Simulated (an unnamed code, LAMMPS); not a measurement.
# Glassy 25SiO2-50B2O3-12MgO-12CaO (mol %) (60 atoms): a short ab initio trajectory, part 2 of 4

Aim: follow glassy 25SiO2-50B2O3-12MgO-12CaO (mol %) (60 atoms) for a short time with forces from DFT, then look at structure and electrons in the last frame.

unnamed code; Kohn-Sham DFT, PBE, PAW (set soft_2), plane waves.

The cell: 4 Si, 16 B, 2 Mg, 2 Ca and 36 O. The quench rate of 10 K/ps is many orders above laboratory rates. The network of bonds at the start is that of the classical potential that made the cell. Only the Γ point is sampled, in a cell whose shortest periodic width is 9 Å.

So far. Step 3 (Single point at the start): The r.m.s. force component of 0.89 eV/Å sets the starting point.

### 4. Dynamics at 300 K

A Nosé–Hoover thermostat steers the temperature while disturbing the dynamics little. The time step is 1.0 fs.

input.yaml

```yaml
crystal:
  lattice:
    - [8.84108, 0.0, 0.0]
    - [0.0, 8.84108, 0.0]
    - [0.0, 0.0, 8.84108]
  atoms:
    [... the 60 atom lines of step 3 ...]
kpoints:
  mp_grid: { grid: [1, 1, 1] }
hamiltonian:
  xc: pbe
scf:
  occupations: { method: fixed }
output:
  forces: true
md:
  timestep: 1.0
  n_steps: 400
  ensemble: nvt_nose_hoover
  temperature: 300
  initial_velocities: maxwell_boltzmann
  seed: 3863
```

Started as:

```console
$ dft run input.yaml --threads 4 --pin off --max-ram 8192MiB --backend cpu --events-out ev --progress --plain --runs-dir out
```

Numbers of over 12 decimals in the logs are rounded to 6 here.

The program printed:

```text
Warning: md: disabling space-group detection — thermal motion breaks the input geometry's symmetry, so no spatial operation reduces the k-mesh or symmetrises the density; time reversal is kept, so that k and −k are solved as one point where they differ and the mesh holds both, and exact exchange and, on two spinor components, a DFT+U term hold to it where the run has them: [...]
[...]
Crystal: 60 atoms, lattice volume = 691.060 Å³
Basis set: ecut = 420 eV, 13517 PW (Γ), exchange–correlation on 120×120×120 points (8 copies of the dense FFT grid, shifted against one another)
Bands: 220, of which v1, the nominal top of the filled ones, is band 160 counted from 1 (159 counted from 0)
Symmetry: 1 space group operations
k-points: 1
[...]
SCF iter   1: F=—  HF=-33001.056856 eV  |F-HF|=—  |Δ(HF+E_count)|=         —  Δρ=3.81e-3  dr2=1.05e-1  ethr=1.77e-3  ⟨swp⟩=6.0  Hψ=726  notcnv=0  defer=56
[...]
SCF iter   9: F=-33001.054611 eV  HF=-33001.054611 eV  |F-HF|=1.09e-8  |Δ(HF+E_count)|=   9.77e-8  Δρ=2.35e-6  dr2=4.91e-8  ethr=1.87e-11  ⟨swp⟩=3.0  Hψ=816  notcnv=0
SCF 1 converged in 9 iterations: F = -33001.054611 eV  dr2 = 4.91e-8
[...]
md step     0: t =     0.00 fs  T =   300.0 K  F+E_penalty+E_count = -33001.05461096 eV  E_kin = 2.287902 eV  conserved = -32998.76670898 eV  (9 SCF iters)
[... from here on, the SCF cycles and remarks between the steps are left out ...]
md step     1: t =     1.00 fs  T =   302.0 K  F+E_penalty+E_count = -33001.06965476 eV  E_kin = 2.302958 eV  conserved = -32998.76669677 eV  (8 SCF iters)
md step     2: t =     2.00 fs  T =   305.5 K  F+E_penalty+E_count = -33001.09654808 eV  E_kin = 2.329716 eV  conserved = -32998.76682756 eV  (8 SCF iters)
md step     3: t =     3.00 fs  T =   310.3 K  F+E_penalty+E_count = -33001.13366099 eV  E_kin = 2.366590 eV  conserved = -32998.76705426 eV  (8 SCF iters)
md step     4: t =     4.00 fs  T =   316.1 K  F+E_penalty+E_count = -33001.17785320 eV  E_kin = 2.410484 eV  conserved = -32998.76732300 eV  (9 SCF iters)
md step     5: t =     5.00 fs  T =   322.3 K  F+E_penalty+E_count = -33001.22528846 eV  E_kin = 2.457600 eV  conserved = -32998.76758622 eV  (4 SCF iters)
md step     6: t =     6.00 fs  T =   328.4 K  F+E_penalty+E_count = -33001.27216831 eV  E_kin = 2.504162 eV  conserved = -32998.76780971 eV  (4 SCF iters)
md step     7: t =     7.00 fs  T =   334.0 K  F+E_penalty+E_count = -33001.31523715 eV  E_kin = 2.546914 eV  conserved = -32998.76798281 eV  (4 SCF iters)
md step     8: t =     8.00 fs  T =   338.7 K  F+E_penalty+E_count = -33001.35194521 eV  E_kin = 2.583280 eV  conserved = -32998.76812108 eV  (3 SCF iters)
md step     9: t =     9.00 fs  T =   342.4 K  F+E_penalty+E_count = -33001.38029246 eV  E_kin = 2.611235 eV  conserved = -32998.76823939 eV  (4 SCF iters)
md step    10: t =    10.00 fs  T =   344.7 K  F+E_penalty+E_count = -33001.39864175 eV  E_kin = 2.629150 eV  conserved = -32998.76832422 eV  (8 SCF iters)
md step    11: t =    11.00 fs  T =   345.6 K  F+E_penalty+E_count = -33001.40595467 eV  E_kin = 2.636036 eV  conserved = -32998.76832105 eV  (4 SCF iters)
md step    12: t =    12.00 fs  T =   345.2 K  F+E_penalty+E_count = -33001.40260315 eV  E_kin = 2.632325 eV  conserved = -32998.76816994 eV  (4 SCF iters)
md step    13: t =    13.00 fs  T =   343.6 K  F+E_penalty+E_count = -33001.39113855 eV  E_kin = 2.620552 eV  conserved = -32998.76788978 eV  (4 SCF iters)
md step    14: t =    14.00 fs  T =   341.6 K  F+E_penalty+E_count = -33001.37587191 eV  E_kin = 2.604893 eV  conserved = -32998.76761907 eV  (4 SCF iters)
md step    15: t =    15.00 fs  T =   339.5 K  F+E_penalty+E_count = -33001.36075674 eV  E_kin = 2.589129 eV  conserved = -32998.76753669 eV  (4 SCF iters)
md step    16: t =    16.00 fs  T =   337.5 K  F+E_penalty+E_count = -33001.34681342 eV  E_kin = 2.574233 eV  conserved = -32998.76769397 eV  (4 SCF iters)
md step    17: t =    17.00 fs  T =   335.4 K  F+E_penalty+E_count = -33001.33145985 eV  E_kin = 2.557785 eV  conserved = -32998.76793101 eV  (4 SCF iters)
md step    18: t =    18.00 fs  T =   332.6 K  F+E_penalty+E_count = -33001.31089670 eV  E_kin = 2.536255 eV  conserved = -32998.76798589 eV  (4 SCF iters)
md step    19: t =    19.00 fs  T =   328.9 K  F+E_penalty+E_count = -33001.28397126 eV  E_kin = 2.508658 eV  conserved = -32998.76769871 eV  (3 SCF iters)
md step    20: t =    20.00 fs  T =   325.0 K  F+E_penalty+E_count = -33001.25459477 eV  E_kin = 2.478857 eV  conserved = -32998.76712436 eV  (8 SCF iters)
md step    21: t =    21.00 fs  T =   321.9 K  F+E_penalty+E_count = -33001.23105301 eV  E_kin = 2.454930 eV  conserved = -32998.76647882 eV  (4 SCF iters)
md step    22: t =    22.00 fs  T =   320.8 K  F+E_penalty+E_count = -33001.22286770 eV  E_kin = 2.446159 eV  conserved = -32998.76600261 eV  (4 SCF iters)
md step    23: t =    23.00 fs  T =   322.5 K  F+E_penalty+E_count = -33001.23720209 eV  E_kin = 2.459552 eV  conserved = -32998.76584344 eV  (4 SCF iters)
[...]
md step   393: t =   393.00 fs  T =   313.7 K  F+E_penalty+E_count = -33002.30531250 eV  E_kin = 2.392155 eV  conserved = -32998.76974465 eV  (4 SCF iters)
md step   394: t =   394.00 fs  T =   312.3 K  F+E_penalty+E_count = -33002.29710922 eV  E_kin = 2.381620 eV  conserved = -32998.76982404 eV  (3 SCF iters)
md step   395: t =   395.00 fs  T =   311.8 K  F+E_penalty+E_count = -33002.29567750 eV  E_kin = 2.377773 eV  conserved = -32998.76995475 eV  (3 SCF iters)
md step   396: t =   396.00 fs  T =   311.9 K  F+E_penalty+E_count = -33002.29893895 eV  E_kin = 2.378541 eV  conserved = -32998.77012488 eV  (3 SCF iters)
md step   397: t =   397.00 fs  T =   312.2 K  F+E_penalty+E_count = -33002.30413909 eV  E_kin = 2.381159 eV  conserved = -32998.77034175 eV  (4 SCF iters)
md step   398: t =   398.00 fs  T =   312.4 K  F+E_penalty+E_count = -33002.30784889 eV  E_kin = 2.382207 eV  conserved = -32998.77059502 eV  (4 SCF iters)
md step   399: t =   399.00 fs  T =   311.8 K  F+E_penalty+E_count = -33002.30622030 eV  E_kin = 2.377894 eV  conserved = -32998.77083134 eV  (3 SCF iters)
md step   400: t =   400.00 fs  T =   310.1 K  F+E_penalty+E_count = -33002.29584105 eV  E_kin = 2.364903 eV  conserved = -32998.77096113 eV  (8 SCF iters)
SCF converged after 8 iterations
Free energy (F): -33002.295841 eV
[...]
Internal energy: -33002.295841 eV  (E = F + TS)
E sigma→0 (E₀):  -33002.295841 eV
Fermi energy:    3.531149 eV
[...]
--- Forces (eV/Å), atoms counted from 1 ---
  atom   1  Si     0.67596935    -0.42402364    -1.86508740
  atom   2  Si    -0.40618875    -0.56046894     1.86021539
  atom   3  Si     0.36282914    -0.48797604     0.08676381
  atom   4  Si    -0.17688375    -0.77085378    -2.37193378
  atom   5  B     -0.27539893     0.20708560    -0.17481018
  atom   6  B      1.08033554     0.64706459    -0.59974006
  atom   7  B     -0.66599448     0.99707271    -0.15578099
  atom   8  B      0.66811839     0.31978434    -0.23086831
  atom   9  B      0.31968625     0.17125803     1.17285799
  atom  10  B     -1.02900185     1.78753131    -0.51904463
  atom  11  B     -0.25004544     0.30381671    -0.05251954
  atom  12  B      1.35989128    -0.32373603     0.80215110
  atom  13  B     -0.44854326     0.80142262     0.26840125
  atom  14  B     -1.00356272    -0.64420013     0.14256893
[...]
atom  59  O     -0.05839849    -0.96390067    -0.90863677
  atom  60  O      1.31640706    -0.86457225    -1.16324885
  max |Σ_I F_I| component: 5.07e-5 eV/Å
--- MD trajectory: 400 steps, t = 0.0 → 400.0 fs ---
  final state: T = 310.1 K   F+E_penalty+E_count = -33002.29584105 eV   E_kin = 2.364903 eV
  conserved energy: peak-to-peak 7.075e-3 eV (1.179e-4 eV/atom) over 400.0 fs
```

Run time: 14 min. Hardware: 4 threads of Intel Xeon Platinum 8375C at 2.90GHz (Ice Lake), shared host; peak memory 0.9 GiB.

The program notes that it switched symmetry off.

Rows from the run:

```csv
time (fs),T (K),potential (meV/atom),conserved (meV/atom)
0.0,300,0.0,0.00
27.0,356,-7.5,-0.01
53.0,384,-12.5,-0.03
80.0,390,-16.5,-0.05
107.0,308,-10.0,-0.04
133.0,308,-12.8,-0.06
160.0,319,-15.7,-0.04
187.0,307,-15.0,-0.01
213.0,279,-12.3,-0.04
240.0,326,-19.0,-0.05
267.0,305,-17.2,-0.03
293.0,288,-15.9,-0.06
320.0,292,-16.9,-0.07
347.0,305,-18.8,-0.05
373.0,303,-18.9,-0.04
400.0,310,-20.7,-0.07
```

Mean square displacement from the first frame to the last: Si 0.087 Å², B 0.14 Å², Mg 0.19 Å², Ca 0.13 Å², O 0.20 Å².

The mean square displacement by time lag:

```csv
time lag (fs),B (Å²),Ca (Å²),Mg (Å²),O (Å²),Si (Å²)
1.0,7.4e-5,2.9e-5,3.2e-5,4.7e-5,2.6e-5
9.0,0.00499,0.00238,0.00250,0.00350,0.00190
17.0,0.0118,0.00835,0.00831,0.0104,0.00549
34.0,0.0192,0.0310,0.0250,0.0278,0.0126
42.0,0.0209,0.0450,0.0320,0.0362,0.0156
50.0,0.0231,0.0601,0.0379,0.0444,0.0183
59.0,0.0285,0.0779,0.0433,0.0539,0.0207
67.0,0.0351,0.0938,0.0476,0.0627,0.0225
83.0,0.0461,0.124,0.0561,0.0799,0.0277
92.0,0.0482,0.139,0.0608,0.0879,0.0316
100.0,0.0499,0.151,0.0644,0.0942,0.0352
108.0,0.0530,0.162,0.0671,0.0996,0.0388
117.0,0.0569,0.171,0.0689,0.105,0.0426
133.0,0.0607,0.180,0.0711,0.111,0.0461
141.0,0.0602,0.181,0.0731,0.113,0.0461
150.0,0.0587,0.179,0.0765,0.115,0.0457
158.0,0.0574,0.176,0.0803,0.116,0.0459
166.0,0.0567,0.170,0.0841,0.118,0.0465
183.0,0.0551,0.152,0.0896,0.121,0.0486
191.0,0.0543,0.141,0.0906,0.123,0.0496
200.0,0.0533,0.129,0.0906,0.124,0.0501
```

Over the second half of 400 fs the temperature averages 300 K with swings of 22 K r.m.s. The conserved energy stays within 0.12 meV/atom, peak to peak. From first frame to last O has the largest mean square displacement, 0.20 Å² at the end; the farthest move is 0.96 Å. The count of bonds goes from 91 in the first frame to 86 in the last, by one set of cutoffs: 5 pairs passed out of them and 0 came within. The run spans 0.40 ps, too short for its means to be equilibrium values.

### 5. Distances and neighbours late in the run

The g(r) is a mean over the second half; what follows it is taken at the last frame.

Bonds before and after, by the cutoffs listed below:

```csv
pair,bonds before,bonds after,mean before (Å),mean after (Å),spread before (Å),spread after (Å)
O-B,52,51,1.419,1.404,0.038,0.060
O-Si,16,16,1.637,1.637,0.014,0.042
O-Ca,15,11,2.562,2.468,0.180,0.238
O-Mg,8,8,2.024,1.966,0.066,0.090
```

Density 2.38 g/cm³, 11.52 Å³ an atom.

Mean of 14 frames. Pair distribution functions g(r), in bins of 0.2 Å:

| r (Å) | total | O-O | O-B | O-Si | O-Ca | O-Mg | B-B |
| --- | --- | --- | --- | --- | --- | --- | --- |
| 1.20 | 0.05 | 0.00 | 0.15 | 0.00 | 0.00 | 0.00 | 0.00 |
| 1.40 | 3.52 | 0.00 | 11.00 | 0.00 | 0.00 | 0.00 | 0.00 |
| 1.60 | 1.26 | 0.00 | 1.26 | 10.66 | 0.00 | 0.00 | 0.00 |
| 1.80 | 0.13 | 0.00 | 0.04 | 0.69 | 0.00 | 1.59 | 0.00 |
| 2.00 | 0.22 | 0.00 | 0.01 | 0.00 | 0.13 | 5.35 | 0.00 |
| 2.20 | 0.26 | 0.37 | 0.01 | 0.00 | 2.28 | 0.83 | 0.00 |
| 2.40 | 1.48 | 3.78 | 0.01 | 0.07 | 2.21 | 0.00 | 0.44 |
| 2.60 | 0.80 | 1.21 | 0.09 | 0.08 | 1.89 | 0.00 | 2.65 |
| 2.80 | 0.84 | 0.99 | 0.22 | 0.22 | 1.02 | 0.03 | 1.79 |
| 3.00 | 0.77 | 0.76 | 0.62 | 0.52 | 0.54 | 0.58 | 0.08 |
| 3.20 | 0.93 | 0.95 | 0.94 | 0.98 | 0.78 | 0.79 | 0.51 |
| 3.40 | 1.17 | 0.77 | 1.61 | 1.74 | 0.59 | 1.10 | 1.06 |
| 3.60 | 1.38 | 0.78 | 2.38 | 1.04 | 0.88 | 1.72 | 0.86 |
| 3.80 | 1.23 | 0.70 | 1.86 | 1.54 | 1.02 | 1.08 | 1.32 |
| 4.00 | 1.12 | 0.93 | 1.12 | 2.15 | 1.28 | 1.08 | 1.35 |
| 4.20 | 0.85 | 0.95 | 0.71 | 0.60 | 1.22 | 1.11 | 0.91 |

Bonds by pair of elements; cutoffs follow the first minimum of g(r), held within bounds set by covalent radii, and pairs that aren't listed don't count as bonded:

```
pair A-B  cutoff (Å)  bonds  mean length (Å)  spread (Å)  shortest (Å)  B about A  A about B
     O-B        1.83     51             1.40        0.06          1.32       1.42       3.19
    O-Si        2.12     16             1.64       0.042          1.55      0.444          4
    O-Ca        2.93     11             2.47       0.238          2.12      0.306        5.5
    O-Mg        2.58      8             1.97        0.09          1.80      0.222          4
```

How many atoms have how many bonded neighbours:

```csv
element,mean,2,3,4,5,6
B,3.19,0,13,3,0,0
Ca,5.5,0,0,0,1,1
Mg,4,0,0,2,0,0
O,2.39,22,14,0,0,0
Si,4,0,0,4,0,0
```

Bond angles (no mean is given where the spread exceeds 20°):

```csv
angle,count,mean (°),spread (°)
O-B-O,57,116,6.4
O-Ca-O,25,-,-
O-Si-O,24,109,7.2
B-O-B,16,146,17.1
B-O-Si,15,137,12.7
```

Oxygen atoms by the number of network formers (Si, P, Ge, B, Al, As, Ga) bound to them:

| network formers bound to O | O atoms | per cent |
| --- | --- | --- |
| 0 | 0 | 0 |
| 1 | 5 | 13.9 |
| 2 | 31 | 86.1 |

Network units: each former by its oxygen neighbours and how many of them bridge to another former:

```csv
former,O neighbours,bridging O,atoms
Si,4,3,1
Si,4,4,3
B,3,1,1
B,3,2,2
B,3,3,10
B,4,4,3
```

Bond length by coordination (bonds to H left out):

| element | coordination | atoms | mean bond length (Å) |
| --- | --- | --- | --- |
| B | 3 | 13 | 1.38 |
| B | 4 | 3 | 1.49 |
| Ca | 5 | 1 | 2.35 |
| Ca | 6 | 1 | 2.56 |
| O | 2 | 22 | 1.48 |
| O | 3 | 14 | 1.80 |

Rings of the network by King's shortest-path rule, up to 12 atoms, one path for each pair of neighbours; H, halogens, alkali and alkaline-earth atoms are left out, and the last column divides by all other atoms, bonded or not:

| ring size (atoms) | rings | per network atom |
| --- | --- | --- |
| 8 | 1 | 0.018 |
| 10 | 1 | 0.018 |
| 12 | 3 | 0.054 |

For some of the pairs, g(r) has its first main peak near 2.4 Å (O-O), 1.4 Å (O-B), 1.6 Å (O-Si), 2.2 Å (O-Ca), 2.0 Å (O-Mg) and 2.6 Å (B-B). By these cutoffs 81 % of B atoms have 3, 50 % of Ca atoms have 5 and as many 6, all Mg atoms have 4 and 61 % of O atoms have 2 bonded neighbours. The O-B-O angle averages 116° with a spread of 6°. 86 % of the oxygens bridge two formers (Si and B) and 14 % are non-bridging. The commonest B unit has 3 oxygens, 3 of them shared with other formers (10 of 16 atoms). Rings of 12 atoms are the most common (60 % of those counted); sizes run from 8 to 12, where the search stops.

(Continued in part 3 of 4.)

[Logs are printed without paths, hosts, clocks, repeated set-up lines and the standing remarks that a program may print on its own settings, such as how far it seeks lower states.]

[Hosts, paths, dates, database ids (printed as entryN), source tags and the programs' standing remarks are cut or masked in the printed files.]
